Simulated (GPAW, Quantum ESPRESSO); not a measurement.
# SnSe (Fm-3m): the Sn K absorption edge

Do two independent programs agree on the Sn K edge of SnSe (Fm-3m)? The same cell and functional are run with XSpectra and with GPAW.

Program: Quantum ESPRESSO 7.5. Level of theory: core-hole supercells, plane-wave PAW LDA (first program; GPAW 26.7.0 follows as the second). Results are calculated unless marked as measured.

### 1. Starting point

Symmetry: Fm-3m, No. 225, cubic system. The conventional cell has a = 6.020 Å, b = 6.020 Å, c = 6.020 Å, α = 90.00°, β = 90.00°, γ = 90.00°. Nearest to Sn lie 6 Se at 3.01 Å. Se has 6 Sn at 3.01 Å nearest. Farther neighbours and most contacts between anions are not listed.

As a file:

```cif
data_structure
_symmetry_space_group_name_H-M 'Fm-3m'
_symmetry_Int_Tables_number 225
_cell_length_a 6.0200
_cell_length_b 6.0200
_cell_length_c 6.0200
_cell_angle_alpha 90.000
_cell_angle_beta 90.000
_cell_angle_gamma 90.000
_cell_volume 218.17
loop_
_atom_site_label
_atom_site_type_symbol
_atom_site_symmetry_multiplicity
_atom_site_Wyckoff_symbol
_atom_site_fract_x
_atom_site_fract_y
_atom_site_fract_z
_atom_site_occupancy
Sn1 Sn 4 a 0.00000 0.00000 0.00000 1
Se1 Se 4 b 0.50000 0.00000 0.00000 1
```

### 2. The field without a hole (Quantum ESPRESSO)

A plain self-consistent run shows whether there is a gap, which decides the set-up of the core-hole run.

scf.in

```
&control
   calculation='scf', prefix='x', pseudo_dir='../pp', outdir='tmp', tprnfor=.true.
/
&system
   ibrav=0, nat=2, ntyp=2, nbnd=14
   ecutwfc=47, ecutrho=280
   occupations='smearing', smearing='mv', degauss=0.015
/
&electrons
   conv_thr=2.0e-08, electron_maxstep=120
   mixing_beta=0.5
/
ATOMIC_SPECIES
Sn3 1.0 Sn.lda-dn-kjpaw.UPF
Se 1.0 Se.lda-n-kjpaw.UPF
CELL_PARAMETERS angstrom
  0.00000000 3.01000000 3.01000000
  3.01000000 0.00000000 3.01000000
  3.01000000 3.01000000 0.00000000
ATOMIC_POSITIONS crystal
Sn3  0.00000000 0.00000000 0.00000000
Se   0.50000000 0.50000000 0.50000000
K_POINTS automatic
8 8 8 0 0 0
```

Sn.lda-dn-kjpaw.ld1.in

```
&input
   title='Sn', zed=50., rel=1, iswitch=3, dft='PZ',
   config='[Kr] 5s2 5p2 4d10'
/
&inputp
   file_pseudopw='Sn.lda-dn-kjpaw.UPF', author='',
   lpaw=.true.,
   pseudotype=3,
   lloc=-1,
   rcloc=1.9,
   which_augfun='PSQ',
   rmatch_augfun_nc=.true.,
   nlcc=.true.,
   new_core_ps=.true.,
   rcore=1.2,
   tm=.true.,
   lgipaw_reconstruction=.true., use_paw_as_gipaw=.true.
/
6
5S  1  0  2.00  0.00  1.80  2.00  0.0
5S  1  0  0.00  3.00  1.80  2.00  0.0
5P  2  1  2.00  0.00  2.00  2.30  0.0
5P  2  1  0.00  6.00  2.00  2.30  0.0
4D  3  2 10.00  0.00  1.30  1.60  0.0
4D  3  2  0.00  4.50  1.30  1.60  0.0
```

Se.lda-n-kjpaw.ld1.in

```
&input
   title='Se', zed=34., rel=1, iswitch=3, dft='PZ',
   config='[Ar] 4s2 4p4 3d10 4d-1'
/
&inputp
   file_pseudopw='Se.lda-n-kjpaw.UPF', author='',
   lpaw=.true.,
   pseudotype=3,
   lloc=2,
   which_augfun='PSQ',
   rmatch_augfun_nc=.true.,
   nlcc=.true.,
   new_core_ps=.true.,
   rcore=1.8,
   tm=.true.,
   lgipaw_reconstruction=.true., use_paw_as_gipaw=.true.
/
5
4S  1  0  2.00  0.00  1.50  1.90  0.0
4S  1  0  0.00  0.30  1.50  1.90  0.0
4P  2  1  4.00  0.00  1.50  1.90  0.0
4P  2  1  0.00  0.30  1.50  1.90  0.0
4D  3  2 -2.00  0.50  1.90  1.90  0.0
```

On the command line:

```
OMP_NUM_THREADS=1 mpirun --oversubscribe --bind-to none -np 4 pw.x -nk 4 -in scf.in > scf.out
```

The log of the run:

```text
     [... banner and references ...]
using ibrav=0 with symmetry is DISCOURAGED, use correct ibrav instead

     G-vector sticks info
     --------------------

     Using Slab Decomposition

     bravais-lattice index     =            0
     lattice parameter (alat)  =       8.0442  a.u.
     unit-cell volume          =     368.0663 (a.u.)^3
     number of atoms/cell      =            2
     number of atomic types    =            2
     number of electrons       =        20.00
     number of Kohn-Sham states=           14
     kinetic-energy cutoff     =      47.0000  Ry
     charge density cutoff     =     280.0000  Ry
     scf convergence threshold =      2.0E-08
     mixing beta               =       0.5000
     number of iterations used =            8  plain     mixing
     Exchange-correlation= SLA  PZ   NOGX NOGC
                           (   1   1   0   0   0   0   0)

     celldm(1)=   8.044154  celldm(2)=   0.000000  celldm(3)=   0.000000
     celldm(4)=   0.000000  celldm(5)=   0.000000  celldm(6)=   0.000000

     crystal axes: (cart. coord. in units of alat)
               a(1) = (   0.000000   0.707107   0.707107 )
               a(2) = (   0.707107   0.000000   0.707107 )
               a(3) = (   0.707107   0.707107   0.000000 )

     reciprocal axes: (cart. coord. in units 2 pi/alat)
               b(1) = ( -0.707107  0.707107  0.707107 )
               b(2) = (  0.707107 -0.707107  0.707107 )
               b(3) = (  0.707107  0.707107 -0.707107 )

     PseudoPot. #1 for Sn:     Pseudo is Projector augmented-wave + core cor, Zval = 14.0

     PseudoPot. #2 for Se:     Pseudo is Projector augmented-wave + core cor, Zval =  6.0

     atomic species   valence    mass     pseudopotential
     Sn3              14.00     1.00000     Sn( 1.00)
     Se                6.00     1.00000     Se( 1.00)

     48 Sym. Ops., with inversion, found

   Cartesian axes

     site n.     atom                  positions (alat units)
         1        Sn3    tau(   1) = (   0.0000000   0.0000000   0.0000000  )
         2        Se     tau(   2) = (   0.7071068   0.7071068   0.7071068  )

     number of k points=    29  Marzari-Vanderbilt smearing, width (Ry)=  0.0150
                       cart. coord. in units 2pi/alat
        k(    1) = (   0.0000000   0.0000000   0.0000000), wk =   0.0039062
        k(    2) = (   0.0883883   0.0883883  -0.0883883), wk =   0.0312500
        k(    3) = (   0.1767767   0.1767767  -0.1767767), wk =   0.0312500
        k(    4) = (   0.2651650   0.2651650  -0.2651650), wk =   0.0312500
        k(    5) = (  -0.3535534  -0.3535534   0.3535534), wk =   0.0156250
[...]
k(   27) = (   0.0000000  -0.3535534   0.5303301), wk =   0.0937500
        k(   28) = (  -0.7071068   0.1767767  -0.0000000), wk =   0.0468750
        k(   29) = (  -0.7071068   0.3535534   0.0000000), wk =   0.0234375

     Dense  grid:    29123 G-vectors     FFT dimensions: (  45,  45,  45)

     Smooth grid:    16145 G-vectors     FFT dimensions: (  36,  36,  36)

     Initial potential from superposition of free atoms

     starting charge      19.9988, renormalised to      20.0000
     Starting wfcs are   13 randomized atomic wfcs +    1 random wfcs
     Checking if some PAW data can be deallocated...

     per-process dynamical memory:    29.4 Mb

     Self-consistent Calculation

     iteration #  1     ecut=    47.00 Ry     beta= 0.50
     Davidson diagonalization with overlap
     ethr =  1.00E-02,  avg # of iterations =  4.4

     Threshold (ethr) on eigenvalues was too large:
     Diagonalizing with lowered threshold

     Davidson diagonalization with overlap
     ethr =  2.45E-04,  avg # of iterations =  1.9

     total energy              =    -614.28683867 Ry
     estimated scf accuracy    <       0.04710953 Ry

     iteration #  2     ecut=    47.00 Ry     beta= 0.50
     Davidson diagonalization with overlap
[...]
total energy              =    -614.29908385 Ry
     estimated scf accuracy    <       0.00000003 Ry

     iteration #  7     ecut=    47.00 Ry     beta= 0.50
     Davidson diagonalization with overlap
     ethr =  1.63E-10,  avg # of iterations =  2.0

     End of self-consistent calculation

          k = 0.0000 0.0000 0.0000 (  1989 PWs)   bands (ev):

   -13.7270 -13.7270 -13.7259 -13.7259 -13.7259  -6.1584   2.5040   5.5813
     5.5813   5.5813  11.9714  11.9714  11.9714  13.6190

          k = 0.0884 0.0884-0.0884 (  2004 PWs)   bands (ev):

   -13.7280 -13.7280 -13.7256 -13.7242 -13.7242  -6.0493   1.9590   5.6011
     5.6011   6.0001  11.1054  11.2567  11.2567  13.5800

          k = 0.1768 0.1768-0.1768 (  1997 PWs)   bands (ev):

   -13.7309 -13.7309 -13.7247 -13.7195 -13.7195  -5.7553   0.9128   5.6691
     5.6691   6.7019   9.8083  10.1141  10.1141  13.8686

          k = 0.2652 0.2652-0.2652 (  2018 PWs)   bands (ev):

   -13.7337 -13.7337 -13.7238 -13.7147 -13.7147  -5.4001  -0.0078   5.7751
     5.7751   7.2766   8.7812   9.2464   9.2464  14.8776

          k =-0.3536-0.3536 0.3536 (  2006 PWs)   bands (ev):

   -13.7349 -13.7349 -13.7234 -13.7127 -13.7127  -5.2257  -0.3858   5.8352
     5.8352   7.6310   8.2500   8.9183   8.9183  15.9243

          k = 0.1768 0.0000 0.0000 (  2021 PWs)   bands (ev):

[...]
k = 0.2652 0.0884-0.0884 (  1998 PWs)   bands (ev):

[...]
k = 0.3536 0.1768-0.1768 (  1992 PWs)   bands (ev):

[...]
k =-0.2652-0.4419 0.4419 (  2002 PWs)   bands (ev):

[...]
k =-0.1768-0.3536 0.3536 (  2006 PWs)   bands (ev):

[...]
k =-0.0884-0.2652 0.2652 (  1996 PWs)   bands (ev):

[...]
k = 0.0000-0.1768 0.1768 (  1985 PWs)   bands (ev):

[...]
k = 0.3536 0.0000 0.0000 (  1996 PWs)   bands (ev):

[...]
k = 0.4419 0.0884-0.0884 (  2009 PWs)   bands (ev):

[...]
k =-0.1768-0.5303 0.5303 (  2002 PWs)   bands (ev):

[...]
k = 0.0000-0.3536 0.3536 (  2005 PWs)   bands (ev):

[...]
k = 0.5303-0.0000 0.0000 (  2004 PWs)   bands (ev):

[...]
k = 0.0000-0.5303 0.5303 (  2003 PWs)   bands (ev):

[...]
k =-0.7071 0.0000 0.0000 (  2044 PWs)   bands (ev):

[...]
k = 0.3536 0.1768 0.0000 (  2000 PWs)   bands (ev):

[...]
k =-0.1768-0.3536 0.5303 (  2010 PWs)   bands (ev):

[...]
k =-0.1768-0.5303 0.7071 (  1996 PWs)   bands (ev):

[...]
k =-0.0884-0.4419 0.6187 (  2005 PWs)   bands (ev):

[...]
k = 0.0000-0.3536 0.5303 (  2004 PWs)   bands (ev):

   -13.7433 -13.7279 -13.7202 -13.7187 -13.7108  -5.0207   0.3582   3.2364
     4.1450   6.8688   8.9621  11.4758  12.3238  14.9395

          k =-0.7071 0.1768-0.0000 (  2012 PWs)   bands (ev):

   -13.7521 -13.7292 -13.7220 -13.7116 -13.7078  -4.9363   1.0734   2.4737
     3.7500   5.2976  11.1891  11.3475  13.2834  13.4116

          k =-0.7071 0.3536 0.0000 (  1984 PWs)   bands (ev):

   -13.7469 -13.7258 -13.7204 -13.7204 -13.7078  -4.9215   0.7230   3.0382
     3.0382   6.9275   9.1421  12.4575  12.4575  14.9144

     the Fermi energy is     8.0300 ev

     WARNING: integrated charge=    20.00192862, expected=    20.00000000

!    total energy              =    -614.29908385 Ry
     total all-electron energy =    -17197.988836 Ry
     estimated scf accuracy    <          1.0E-09 Ry
     smearing contrib. (-TS)   =       0.00002696 Ry
     internal energy E=F+TS    =    -614.29911081 Ry

     The total energy is F=E-TS. E is the sum of the following terms:
     one-electron contribution =     -60.88197774 Ry
     hartree contribution      =      43.92566070 Ry
     xc contribution           =     -53.71913018 Ry
     ewald contribution        =    -109.59445741 Ry
     one-center paw contrib.   =    -434.02920618 Ry

     convergence has been achieved in   7 iterations

     Forces acting on atoms (cartesian axes, Ry/au):

     atom    1 type  1   force =     0.00000000    0.00000000    0.00000000
     atom    2 type  2   force =    -0.00000000   -0.00000000    0.00000000

     Total force =     0.000000     Total SCF correction =     0.000000

     XML data file, charge density, pseudopotentials, collected wavefunctions

=------------------------------------------------------------------------------=
   JOB DONE.
=------------------------------------------------------------------------------=
```

Wall time 4.6 s (4 MPI ranks of Arm Neoverse V1, shared host); peak memory 0.08 GiB; 18 s of CPU time.

Absorbing atoms carry a label of their own (element plus a letter or digit), as the spectrum program needs them as separate species.

The mesh shows a gap of 0.62 eV, so the hole is first treated in a charged cell, without the excited electron.

### 3. Spectrum without a core hole, Sn atom 1 (Quantum ESPRESSO)

Without a hole the spectrum is the empty density of states of the right symmetry on the absorber, weighted by matrix elements. It needs only the small cell and serves as the baseline.

The absorber has 6 Se at 3.01 Å (octahedral, site symmetry m-3m).

xspectra.in

```
&input_xspectra
   calculation='xanes_dipole', edge='K'
   prefix='x', outdir='tmp', xiabs=1, xe0=7.9405
   xonly_plot=.false., x_save_file='xanes.sav'
   xniter=3000, xcheck_conv=20, xerror=0.005
   xcoordcrys=.false., xepsilon(1)=1, xepsilon(2)=0, xepsilon(3)=0
/
&plot
   xnepoint=501, xemin=-10, xemax=70, terminator=.true., cut_occ_states=.true.
   xgamma=0.4
/
&pseudos
   filecore='../Sn.wfc'
/
&cut_occ
   cut_desmooth=0.1, cut_stepl=0.05, cut_stepu=0.05, cut_ierror=1e-5
/
5 5 5 0 0 0
```

On the command line:

```
OMP_NUM_THREADS=1 mpirun --oversubscribe --bind-to none -np 4 xspectra.x -nk 4 -in xspectra.in > xspectra.out
```

The log of the run:

```text
     [... banner and references ...]
Reading input_file

     calculation: xanes_dipole

     xepsilon  [cartesian coordinates]:   1.000000   0.000000   0.000000

     xonly_plot: FALSE
        => complete calculation: Lanczos + spectrum plot

     filecore (core-wavefunction file): ../Sn.wfc

     main plot parameters:
        cut_occ_states: TRUE
        gamma_mode:  constant
        -> using xgamma [eV]:  0.40
        xemin [eV]: -10.00
        xemax [eV]:  70.00
        xnepoint:  501
        xe0 [eV]:   7.940500 (energy zero read in input file)

[...]
x_save_file name:
     ->  xanes.sav
     x_save_file version:  2

     ... End STEP 1 ...

     ... Begin STEP 2 ...

     The spectrum is calculated using the following parameters:
        xe0 [eV]:    7.9405
        the occupied states are elimintate from the spectrum
        xemin [eV]: -10.00
        xemax [eV]:  70.00
        xnepoint:  501
        constant broadening parameter [eV]:    0.400
        Core level energy [eV]: -0.2920E+05
         (from electron binding energy of neutral atoms in X-ray data booklet)

     Cross-section successfully written in xanes.dat

     ... End STEP 2 ...

                                END JOB XSpectra
```

Elapsed: 14 s, on 4 MPI ranks; peak memory 0.07 GiB.

The core hole lives too briefly for so narrow a line (tabulated full width 8.5 eV). The run keeps xgamma small, and the tables are broadened afterwards: Lorentzian half width 4.25 eV (not a setting of the program: the run's 0.4 eV curve was folded afterwards with a further Lorentzian).

The Sn K spectrum, Sn atom 1, no core hole (energy from the lowest empty level; intensity scaled to a mean of 1 over the first 20 eV; folded afterwards to Lorentzian half width 4.25 eV; the points at xe0, where the cut of filled states can leave a spike, are interpolated):

```csv
E (eV),intensity
-2.0,0.59
-1.5,0.65
-1.0,0.72
-0.5,0.79
0.0,0.86
0.5,0.93
1.0,0.99
1.5,1.04
2.0,1.08
2.5,1.11
3.0,1.13
3.5,1.13
4.0,1.13
4.5,1.11
5.0,1.09
5.5,1.07
6.0,1.04
6.5,1.02
7.0,0.99
7.5,0.97
8.0,0.96
8.5,0.95
9.0,0.94
9.5,0.94
10.0,0.94
10.5,0.94
11.0,0.94
11.5,0.94
12.0,0.94
12.5,0.94
13.0,0.95
13.5,0.95
14.0,0.96
14.5,0.97
15.0,0.98
15.5,0.99
16.0,0.99
16.5,1.00
17.0,1.00
17.5,1.00
18.0,1.00
18.5,1.00
19.0,1.00
19.5,1.00
20.0,1.01
20.5,1.02
21.0,1.03
21.5,1.04
22.0,1.06
22.5,1.07
23.0,1.09
23.5,1.10
24.0,1.12
24.5,1.13
25.0,1.14
25.5,1.15
26.0,1.15
26.5,1.15
27.0,1.15
27.5,1.14
28.0,1.13
28.5,1.12
29.0,1.11
29.5,1.11
30.0,1.10
30.5,1.09
31.0,1.09
31.5,1.09
32.0,1.09
```

Main maxima below 30 eV (height): 3.5 eV (1.13) and 26.3 eV (1.15). A K edge sees empty p states on the absorber.

### 4. Reference energy of the supercell (Quantum ESPRESSO)

The photon energy needs a difference of total energies, so the cell and mesh of the coming hole run are first run without a hole.

scf.in

```
&control
   calculation='scf', prefix='x', pseudo_dir='../pp', outdir='tmp', tprnfor=.true.
/
&system
   ibrav=0, nat=12, ntyp=2, nbnd=64
   ecutwfc=47, ecutrho=280
   occupations='fixed'
/
&electrons
   conv_thr=1.2e-07, electron_maxstep=120
   mixing_beta=0.5
/
ATOMIC_SPECIES
Sn 1.0 Sn.lda-dn-kjpaw.UPF
Se 1.0 Se.lda-n-kjpaw.UPF
CELL_PARAMETERS angstrom
  3.01000000 6.02000000 3.01000000
  6.02000000 -3.01000000 -3.01000000
  -3.01000000 6.02000000 -3.01000000
ATOMIC_POSITIONS crystal
Sn   0.00000000 0.00000000 0.00000000
Sn   0.50000000 0.33333333 0.16666667
Sn   0.00000000 0.66666667 0.33333333
Sn   0.00000000 0.33333333 0.66666667
Sn   0.50000000 0.66666667 0.83333333
Sn   0.50000000 0.00000000 0.50000000
Se   0.75000000 0.00000000 0.75000000
Se   0.25000000 0.33333333 0.91666667
Se   0.75000000 0.66666667 0.08333333
Se   0.75000000 0.33333333 0.41666667
Se   0.25000000 0.66666667 0.58333333
Se   0.25000000 0.00000000 0.25000000
K_POINTS automatic
3 3 3 0 0 0
```

On the command line:

```
OMP_NUM_THREADS=1 mpirun --oversubscribe --bind-to none -np 4 pw.x -nk 4 -in scf.in > scf.out
```

The log of the run:

```text
     [... banner and references ...]
[banner, memory and clock lines left out]
Found identity + (  0.5000  0.3333  0.1667) symmetry
     This is a supercell, fractional translations are disabled
     using ibrav=0 with symmetry is DISCOURAGED, use correct ibrav instead

     G-vector sticks info

     bravais-lattice index     =            0
     lattice parameter (alat)  =      13.9329  a.u.
     unit-cell volume          =    2208.3979 (a.u.)^3
     number of atoms/cell      =           12
[...]
atom    2 type  1   force =    -0.00000751    0.00000000    0.00000751
     atom    3 type  1   force =     0.00000242   -0.00000000   -0.00000242
[...]
atom   11 type  2   force =    -0.00000544   -0.00000453   -0.00000411
     atom   12 type  2   force =    -0.00000445   -0.00000512   -0.00000445

     Total force =     0.000025     Total SCF correction =     0.000093
     SCF correction compared to forces is large: reduce conv_thr to get better values

     XML data file, charge density, pseudopotentials, collected wavefunctions
[key lines of the parts left out:]
!    total energy              =   -3685.80262632 Ry
convergence has been achieved in   9 iterations
```

Elapsed: 57 s, on 4 MPI ranks; peak memory 0.36 GiB.

Reference energy: -1403943.461 eV with the cores included.

(Continued in part 2 of 4.)

[Banner, clock and machine lines of the logs are left out without a mark of their own.]

[Logs are printed without paths, hosts, clocks, repeated set-up lines and the standing remarks that a program may print on its own settings, such as how far it seeks lower states.]

[Hosts, paths, dates, database ids (printed as entryN), source tags and the programs' standing remarks are cut or masked in the printed files.]

[Lists of maxima count a maximum above −3 eV only where it reaches 4 % of the highest in the window and stands out from its surroundings by 2 % of it (1.5 % where it reaches 55 %); shoulders and weaker maxima are passed over, and of the rest the first, up to two pre-edge ones and the few strongest are named.]
